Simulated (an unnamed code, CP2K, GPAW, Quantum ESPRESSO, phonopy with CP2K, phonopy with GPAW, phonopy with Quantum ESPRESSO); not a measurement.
# PbS2 (P-6m2): modes at Γ in several programs

Is this structure of PbS2 (P-6m2) stable at the zone centre, and do the programs agree?

Main program and level: unnamed code; DFT LDA, scalar-relativistic, plane waves, PAW (first level).

## (1) Set-up

The cell holds 3 atoms: 1 Pb and 2 S. Cell: a = 3.820 Å, b = 3.820 Å, c = 20.000 Å, α = 90.0°, β = 90.0°, γ = 120.0°. Vacuum lies along c.

## (2) A probe with smearing

A cheap run with smearing and empty bands tells whether the crystal has a gap, which sets the smearing width and the k meshes later on.

input.yaml reads:

```yaml
crystal:
  lattice:
    - [3.82, 0.0, 0.0]
    - [-1.91, 3.30822, 0.0]
    - [0.0, 0.0, 20.0]
  atoms:
    - { symbol: Pb, position: [0.333333, 0.666667, 0.5] }
    - { symbol: S, position: [0.666667, 0.333333, 0.5775] }
    - { symbol: S, position: [0.666667, 0.333333, 0.4225] }
  periodic: [true, true, false]
kpoints:
  mp_grid: { grid: [6, 6, 1] }
hamiltonian:
  xc: lda
scf:
  occupations: { method: gaussian, width: 0.1 }
output:
  forces: true
  stress: true
  eigenvalues: true
```

Run with:

```
$ dft run input.yaml --threads 2 --pin off --max-ram 5120MiB --backend cpu --events-out ev --progress --plain --runs-dir out
```

Numbers of over 12 decimals in the logs are rounded to 6 here.

Output:

```text
Warning: crystal.periodic: the lattice vector that does not repeat stood 0.000° off the slab's normal, 20.000 Å along it as the deck builds it. The run solves the slab on a vector along the normal, 30.000 Å long, with every atom where it was (on the deck's vector they left 16.90 Å outside them, and the widest stretch free of ions among them is 1.55 Å). A fractional position that the run reports is one of the run's ce [...]
Warning: the atoms were moved onto the symmetric positions of the space group found under crystal.symmetry.tolerance 1.0e-5 (fractional; no operation is sought that the atoms, as they stand in a round, miss by more than twice it, and no atom is moved by as much as it), and the run uses the moved positions. Before a round's move an operation carried an atom to 5.09e-6 Å from where it should land, the largest such dist [...]
[...]
E_core_change = 0.228681  (= ΣΔE_core)
  E_smearing   = -0.019509  (= −TS)
  E_closure    = -0.000000  (closes the sum)
  Σ components = -13340.330108   (vs F -13340.330108, Δ=0.00e0)
--- Forces (eV/Å), atoms counted from 1 ---
  atom   1  Pb     0.00000000     0.00000000     0.00000000
  atom   2  S      0.00000000     0.00000000     0.90383611
  atom   3  S      0.00000000     0.00000000    -0.90383611
  max |Σ_I F_I| component: 1.11e-16 eV/Å
--- 2D stress c σ (N/m, compression-positive) ---
       -1.910837       0.000000       0.000000
        0.000000      -1.910837       0.000000
        0.000000       0.000000       0.000000
  P = ½ c Tr σ = -1.9108 N/m
--- Band table (eV; the first three rows and the last of 7) ---
  k-point 0: bands = [... 9 lower, -7.7619, -7.5293, -6.9418, -6.9323, -6.9323, -2.8695, -2.0095, -2.0095]
  k-point 1: bands = [... 9 lower, -8.1731, -8.0946, -7.2188, -7.0216, -5.9849, -2.8302, -1.8838, -1.5002]
  k-point 2: bands = [... 9 lower, -9.5151, -8.8404, -7.1878, -6.8470, -6.2471, -3.2350, -1.6200, -0.9792]
  k-point 6: bands = [... 9 lower, -9.8845, -9.6005, -8.3757, -6.5214, -5.6581, -3.2182, -0.1223, 0.1824]
[key lines of the parts left out:]
SCF converged after 7 iterations
Free energy (F): -13340.330108 eV
Fermi energy:    -6.544219 eV
```

Elapsed: 2.6 s, on 2 threads of Arm Neoverse V1, shared host; peak memory 0.43 GiB.

Numbers from this step:

* gap on the k-mesh: 0 eV
* area per atom: 4.212 Å²

No gap opens on this mesh, so smearing is kept.

## (3) Rough relaxation

The start is far from rest, so a first relaxation with loose thresholds takes it most of the way.

input.yaml: that of step 2 with these lines changed.

```diff
@@ -20 +20,6 @@
   eigenvalues: true
+relax:
+  adjacent_minimum: "off"
+  f_tol: 0.05
+  max_steps: 80
+  cell: { stress_2d_tol: 0.02 }
```

Output:

```text
[...]
Crystal: 3 atoms, lattice volume = 379.122 Å³
Basis set: ecut = 420 eV, 7445 PW (Γ)
Bands: 17, of which v1, the nominal top of the filled ones, is band 13 counted from 1 (12 counted from 0)
Symmetry: 12 space group operations
[...]
k-points: 7 of 36 (time reversal used)
[...]
SCF iter   1: F=—  HF=-13340.333955 eV  |F-HF|=—  |Δ(HF+E_count)|=         —  Δρ=2.61e-3  dr2=2.18e-2  ethr=1.77e-3  ⟨swp⟩=12.4  Hψ=1139  notcnv=0
[...]
SCF iter   8: F=-13340.330108 eV  HF=-13340.330108 eV  |F-HF|=1.07e-8  |Δ(HF+E_count)|=   1.92e-7  Δρ=4.19e-7  dr2=7.05e-10  ethr=5.49e-11  ⟨swp⟩=3.0  Hψ=448  notcnv=0
SCF 1 converged in 8 iterations: F = -13340.330108 eV  dr2 = 7.05e-10
[...]
0.000000       0.014684       0.000000
        0.000000       0.000000       0.000000
  P = ½ c Tr σ = 0.0147 N/m
--- Band table (eV; the first three rows and the last of 7) ---
  k-point 0: bands = [... 9 lower, -7.1892, -7.1892, -6.6079, -6.6079, -6.2085, -2.2361, -1.2802, -1.2802]
  k-point 1: bands = [... 9 lower, -8.1618, -7.6309, -7.4882, -6.7313, -5.4132, -2.4497, -1.2173, -0.9137]
  k-point 2: bands = [... 9 lower, -9.6058, -8.3513, -7.1984, -6.9568, -6.0016, -3.2562, -1.3096, -0.7887]
  k-point 6: bands = [... 9 lower, -9.9792, -9.5634, -8.4787, -6.7698, -5.7750, -3.7218, 0.0581, 0.0945]
--- Relaxed structure (5 steps of the walk, 5 accepted, 1 SCFs on fresh bases) ---
  F+E_penalty+E_count = -13340.50511858 eV   max|allowed force component| = 1.771e-3 eV/Å   (the final SCF, on the basis selected at the relaxed cell)
  cell:  # Å, volume = 348.4437 Å³
    - [3.662186, 0, 0.0]
    - [-1.831093, 3.171546, 0.0]
    - [0.0, 0.0, 30.0]
  atoms:
    - { symbol: Pb, position: [0.333333, 0.666667, 0.333333] }
    - { symbol: S, position: [0.666667, 0.333333, 0.388700] }
    - { symbol: S, position: [0.666667, 0.333333, 0.277967] }
[key lines of the parts left out:]
SCF converged after 7 iterations
Free energy (F): -13340.505119 eV
Fermi energy:    -6.589663 eV
```

Run time: 18 s. Hardware: 2 threads; peak memory 0.47 GiB; 34 s of CPU time.

The steps of the relaxation:

```csv
step,energy less that of the first step (eV),largest force component (eV/Å),volume (Å³)
1,0.0000,0.9038,379.12
2,-0.0397,0.8568,366.84
3,-0.1520,0.2436,359.96
4,-0.1744,0.1041,349.11
5,-0.1755,0.0018,348.44
6*,-0.1750,0.0018,348.44
```

Relaxation steps marked * repeat the geometry before them on a plane-wave basis chosen anew for their cell, so energy and pressure can jump there.

Forces are held to the 12 operations that the run works with; a distortion that breaks them can't arise in this run.

```csv
cell as run,before,after,change
a (Å),3.820,3.662,-4.1 %
b (Å),3.820,3.662,-4.1 %
```

The atoms that moved most (Å, along periodic axes as changes of fractional coordinates times the final cell, across vacuum about the mean position):

```csv
atom,dx,dy,dz,length
S2,0.000,0.000,0.111,0.111
S3,0.000,0.000,-0.111,0.111
```

The relaxed structure:

```xyz
3
Lattice="3.6622 0.0000 0.0000 -1.8311 3.1715 0.0000 0.0000 0.0000 30.0000" Properties=species:S:1:pos:R:3
Pb    0.0000    2.1144   10.0000
S     1.8311    1.0572   11.6610
S     1.8311    1.0572    8.3390
```

Numbers from this step:

```yaml
gap_on_the_k_mesh: 0.05247 eV
area_per_atom: 3.872 Å²
```

## (4) Relaxing the cell and atoms

Harmonic phonons need atoms free of forces, and the cell at zero pressure is wanted, so the reference level first brings cell and atoms to rest.

input.yaml reads:

```yaml
crystal:
  lattice:
    - [3.6621855599, 0.0, 0.0]
    - [-1.83109278, 3.1715457282, 0.0]
    - [0.0, 0.0, 30.0]
  atoms:
    - { symbol: Pb, position: [0.3333333333, 0.6666666667, 0.3333333333] }
    - { symbol: S, position: [0.6666666667, 0.3333333333, 0.3886995671] }
    - { symbol: S, position: [0.6666666667, 0.3333333333, 0.2779670996] }
  periodic: [true, true, false]
kpoints:
  mp_grid: { grid: [9, 9, 1] }
hamiltonian:
  xc: lda
scf:
  occupations: { method: gaussian, width: 0.01 }
output:
  forces: true
  stress: true
  eigenvalues: true
relax:
  adjacent_minimum: "off"
  f_tol: 0.005
  max_steps: 80
  cell: { stress_2d_tol: 0.02 }
```

Output:

```text
[...]
Crystal: 3 atoms, lattice volume = 348.444 Å³
Basis set: ecut = 420 eV, 6749 PW (Γ)
Bands: 17, of which v1, the nominal top of the filled ones, is band 13 counted from 1 (12 counted from 0)
Symmetry: 12 space group operations
[...]
k-points: 12 of 81 (time reversal used)
[...]
SCF iter   1: F=—  HF=-13340.516945 eV  |F-HF|=—  |Δ(HF+E_count)|=         —  Δρ=2.37e-3  dr2=1.39e-2  ethr=1.77e-3  ⟨swp⟩=16.8  Hψ=2271  notcnv=0
[...]
SCF iter   7: F=-13340.515365 eV  HF=-13340.515365 eV  |F-HF|=6.18e-9  |Δ(HF+E_count)|=   2.44e-7  Δρ=1.26e-6  dr2=2.90e-9  ethr=3.85e-10  ⟨swp⟩=9.8  Hψ=1287  notcnv=0
SCF 1 converged in 7 iterations: F = -13340.515365 eV  dr2 = 2.90e-9
[...]
relax step   1: F+E_penalty+E_count = -13340.51536487 eV  Δ(F+E_penalty+E_count) = +0.000e0 eV  max|allowed force component| = 7.886e-2 eV/Å  Δτ_max = 0.0000 Å  P = +0.045 N/m  Ω = 348.444 Å³  fix = [c, alpha, beta]  reactions: c +0.000 N/m  (7 SCF iters, dr2 threshold 1.00e-7 eV, accepted)
[...]
relax step   2: F+E_penalty+E_count = -13340.50931985 eV  Δ(F+E_penalty+E_count) = +6.045e-3 eV  max|allowed force component| = 2.856e-1 eV/Å  Δτ_max = 0.0298 Å  P = -0.042 N/m  Ω = 350.733 Å³  energy of the carried Pulay correction = -3.943e-5 eV  fix = [c, alpha, beta]  (6 SCF iters, dr2 threshold 3.00e-7 eV, rejected (line search))
[...]
relax step   4: F+E_penalty+E_count = -13340.51592963 eV  Δ(F+E_penalty+E_count) = -9.483e-6 eV  max|allowed force component| = 1.417e-3 eV/Å  Δτ_max = 0.0000 Å  P = +0.012 N/m  Ω = 349.024 Å³  fix = [c, alpha, beta]  reactions: c +0.000 N/m  stress off target by 1.24e-2 N/m on what of the cell is left free  SCF on the basis re-selected at this cell (its energy is not comparable with the rows above)  (6 SCF iters)
basis re-selected at this cell: Δ(F+E_penalty+E_count) = -9.483e-6 eV, ΔP = +0.000 N/m vs the last step (what re-selecting the basis moved, of the pressure what is left beyond the Pulay correction that the steps carried, after the strain that the cell walked since its last selection, with what the two solves' SCF thresholds leave and, on support functions, any second-order correction that the steps lacked; it is no m [...]
SCF converged after 6 iterations
Free energy (F): -13340.515930 eV
[...]
Internal energy: -13340.515930 eV  (E = F + TS)
E sigma→0 (E₀):  -13340.515930 eV
Fermi energy:    -6.539959 eV
[...]
--- Forces (eV/Å), atoms counted from 1 ---
  atom   1  Pb    -0.00000000     0.00000000     0.00000000
  atom   2  S      0.00000000    -0.00000000    -0.00141722
  atom   3  S      0.00000000    -0.00000000     0.00141722
  max |Σ_I F_I| component: 9.71e-17 eV/Å
--- 2D stress c σ (N/m, compression-positive) ---
        0.012426      -0.000000       0.000000
       -0.000000       0.012426       0.000000
        0.000000       0.000000       0.000000
  P = ½ c Tr σ = 0.0124 N/m
--- Band table (eV; the first three rows and the last of 12) ---
  k-point 0: bands = [... 9 lower, -7.2032, -7.2032, -6.6095, -6.6095, -6.2182, -2.2467, -1.3041, -1.3041]
  k-point 1: bands = [... 9 lower, -8.0239, -7.4203, -7.1508, -6.6676, -5.6016, -2.0030, -1.6658, -1.0981]
  k-point 2: bands = [... 9 lower, -8.5872, -7.9017, -7.4786, -6.8074, -5.4610, -2.7951, -0.9949, -0.8015]
  k-point 11: bands = [... 9 lower, -9.9798, -9.5622, -8.4701, -6.7467, -5.7504, -3.6932, 0.0764, 0.1372]
--- Relaxed structure (3 steps of the walk, 2 accepted, 1 SCFs on fresh bases) ---
[...]
cell:  # Å, volume = 349.0241 Å³
    - [3.665234, 2.8891446090791875e-11, 0]
    - [-1.832617, 3.174186, 0]
    - [0, 0, 30.0]
  atoms:
    - { symbol: Pb, position: [0.333333, 0.666667, 0.333333] }
    - { symbol: S, position: [0.666667, 0.333333, 0.388480] }
    - { symbol: S, position: [0.666667, 0.333333, 0.278187] }
```

Elapsed: 20 s, on 2 threads; peak memory 0.47 GiB.

Relaxation path:

```csv
step,energy less that of the first step (eV),largest force component (eV/Å),volume (Å³)
1,0.0000,0.0789,348.44
2,0.0060,0.2856,350.73
3,-0.0006,0.0014,349.02
4*,-0.0006,0.0014,349.02
```

Relaxation steps marked * repeat the geometry before them on a plane-wave basis chosen anew for their cell, so energy and pressure can jump there. Relaxation step 2 was tried and not accepted.

Forces are held to the 12 operations that the run works with; a distortion that breaks them can't arise in this run.

```csv
cell as run,before,after,change
a (Å),3.662,3.665,+0.1 %
b (Å),3.662,3.665,+0.1 %
```

Final coordinates:

```cif
data_structure
_symmetry_space_group_name_H-M 'P 1'
_symmetry_Int_Tables_number 1
_cell_length_a 3.6652
_cell_length_b 3.6652
_cell_length_c 30.0000
_cell_angle_alpha 90.000
_cell_angle_beta 90.000
_cell_angle_gamma 120.000
_cell_volume 349.02
loop_
_atom_site_label
_atom_site_type_symbol
_atom_site_fract_x
_atom_site_fract_y
_atom_site_fract_z
_atom_site_occupancy
Pb1 Pb 0.33333 0.66667 0.33333 1
S2 S 0.66667 0.33333 0.38848 1
S3 S 0.66667 0.33333 0.27819 1
```

Worked out from the results:

- gap on the k-mesh: 0.1398 eV
- area per atom: 3.878 Å²

## (5) Tight relaxation

Linear response wants forces and stress near zero, so the relaxation is tightened.

input.yaml reads:

```yaml
crystal:
  lattice:
    - [3.6652344829, 0.0, 0.0]
    - [-1.8326172415, 3.174186173, 0.0]
    - [0.0, 0.0, 30.0]
  atoms:
    - { symbol: Pb, position: [0.3333333333, 0.6666666667, 0.3333333333] }
    - { symbol: S, position: [0.6666666667, 0.3333333333, 0.3884798437] }
    - { symbol: S, position: [0.6666666667, 0.3333333333, 0.2781868229] }
  periodic: [true, true, false]
kpoints:
  mp_grid: { grid: [9, 9, 1] }
hamiltonian:
  xc: lda
scf:
  occupations: { method: gaussian, width: 0.01 }
output:
  forces: true
  stress: true
  eigenvalues: true
  write_density: true
  write_potential: true
  elf: true
  volumetric_format: npy
relax:
  adjacent_minimum: "off"
  f_tol: 0.001
  max_steps: 60
  cell: { stress_2d_tol: 0.002 }
```

Output:

```text
[...]
Crystal: 3 atoms, lattice volume = 349.024 Å³
Basis set: ecut = 420 eV, 6785 PW (Γ)
Bands: 17, of which v1, the nominal top of the filled ones, is band 13 counted from 1 (12 counted from 0)
Symmetry: 12 space group operations
[...]
k-points: 12 of 81 (time reversal used)
[...]
SCF iter   1: F=—  HF=-13340.517424 eV  |F-HF|=—  |Δ(HF+E_count)|=         —  Δρ=2.38e-3  dr2=1.39e-2  ethr=1.77e-3  ⟨swp⟩=16.7  Hψ=2283  notcnv=0
[...]
SCF iter   7: F=-13340.515930 eV  HF=-13340.515930 eV  |F-HF|=9.63e-9  |Δ(HF+E_count)|=   5.23e-7  Δρ=2.01e-6  dr2=1.08e-8  ethr=3.85e-10  ⟨swp⟩=18.8  Hψ=2409  notcnv=0
SCF 1 converged in 7 iterations: F = -13340.515930 eV  dr2 = 1.08e-8
[...]
relax step   1: F+E_penalty+E_count = -13340.51592962 eV  Δ(F+E_penalty+E_count) = +0.000e0 eV  max|allowed force component| = 1.414e-3 eV/Å  Δτ_max = 0.0000 Å  P = +0.012 N/m  Ω = 349.024 Å³  fix = [c, alpha, beta]  reactions: c +0.000 N/m  (7 SCF iters, dr2 threshold 1.00e-7 eV, accepted)
[...]
relax step   2: F+E_penalty+E_count = -13340.51592335 eV  Δ(F+E_penalty+E_count) = +6.276e-6 eV  max|allowed force component| = 7.805e-3 eV/Å  Δτ_max = 0.0008 Å  P = -0.002 N/m  Ω = 349.168 Å³  energy of the carried Pulay correction = -2.494e-6 eV  fix = [c, alpha, beta]  (6 SCF iters, dr2 threshold 2.20e-10 eV, rejected (line search))
[...]
relax step   5: F+E_penalty+E_count = -13340.51593071 eV  Δ(F+E_penalty+E_count) = -1.097e-6 eV  max|allowed force component| = 1.969e-4 eV/Å  Δτ_max = 0.0000 Å  P = +0.001 N/m  Ω = 349.107 Å³  fix = [c, alpha, beta]  reactions: c +0.000 N/m  stress off target by 1.45e-3 N/m on what of the cell is left free  SCF on the basis re-selected at this cell (its energy is not comparable with the rows above)  (7 SCF iters)
[...]
WARN: The output density's exchange-correlation potential varies sharply where the density is thin. Do not read a vacuum level from v_tot or v_xc, or from such a field of the output density. On a cell that repeats whose density bears no net charge and no dipole along the vacuum's axis use v_es (v_loc + v_h of the components); under efield.dipole_correction with no amplitude use v_es + v_field, which holds any externa [...]
SCF converged after 7 iterations
Free energy (F): -13340.515931 eV
[...]
Internal energy: -13340.515931 eV  (E = F + TS)
E sigma→0 (E₀):  -13340.515931 eV
Fermi energy:    -6.540685 eV
[...]
--- Forces (eV/Å), atoms counted from 1 ---
  atom   1  Pb    -0.00000000     0.00000000     0.00000000
  atom   2  S      0.00000000    -0.00000000     0.00019689
  atom   3  S      0.00000000    -0.00000000    -0.00019689
  max |Σ_I F_I| component: 1.39e-17 eV/Å
--- 2D stress c σ (N/m, compression-positive) ---
        0.001449      -0.000000       0.000000
        0.000000       0.001449       0.000000
        0.000000       0.000000       0.000000
  P = ½ c Tr σ = 0.0014 N/m
--- Band table (eV; the first three rows and the last of 12) ---
  k-point 0: bands = [... 9 lower, -7.2047, -7.2047, -6.6106, -6.6106, -6.2200, -2.2487, -1.3064, -1.3064]
  k-point 1: bands = [... 9 lower, -8.0230, -7.4218, -7.1515, -6.6687, -5.6033, -2.0047, -1.6680, -1.1002]
  k-point 2: bands = [... 9 lower, -8.5874, -7.9030, -7.4779, -6.8084, -5.4624, -2.7959, -0.9968, -0.8032]
  k-point 11: bands = [... 9 lower, -9.9796, -9.5623, -8.4699, -6.7464, -5.7506, -3.6924, 0.0756, 0.1372]
--- Relaxed structure (4 steps of the walk, 3 accepted, 1 SCFs on fresh bases) ---
[...]
cell:  # Å, volume = 349.1072 Å³
    - [3.665671, 2.8870901435182408e-11, 0]
    - [-1.832836, 3.174564, 0]
    - [0, 0, 30.0]
  atoms:
    - { symbol: Pb, position: [0.333333, 0.666667, 0.333333] }
    - { symbol: S, position: [0.666667, 0.333333, 0.388474] }
    - { symbol: S, position: [0.666667, 0.333333, 0.278193] }
```

Wall time 24 s (2 threads); peak memory 0.47 GiB; 47 s of CPU time.

Little changed from the start: no atom moved by 0.005 Å and no cell edge by 0.1 %.

Worked out from the results:

- gap on the k-mesh: 0.1406 eV
- area per atom: 3.879 Å²

(Part 1 of 3 ends here.)

[Host names and launcher messages were left out of these logs when they were recorded.]

[Logs are printed without paths, hosts, clocks, repeated set-up lines and the standing remarks that a program may print on its own settings, such as how far it seeks lower states.]

[Hosts, paths, dates, database ids (printed as entryN), source tags and the programs' standing remarks are cut or masked in the printed files.]

[This study's Quantum ESPRESSO runs used version 7.5.]
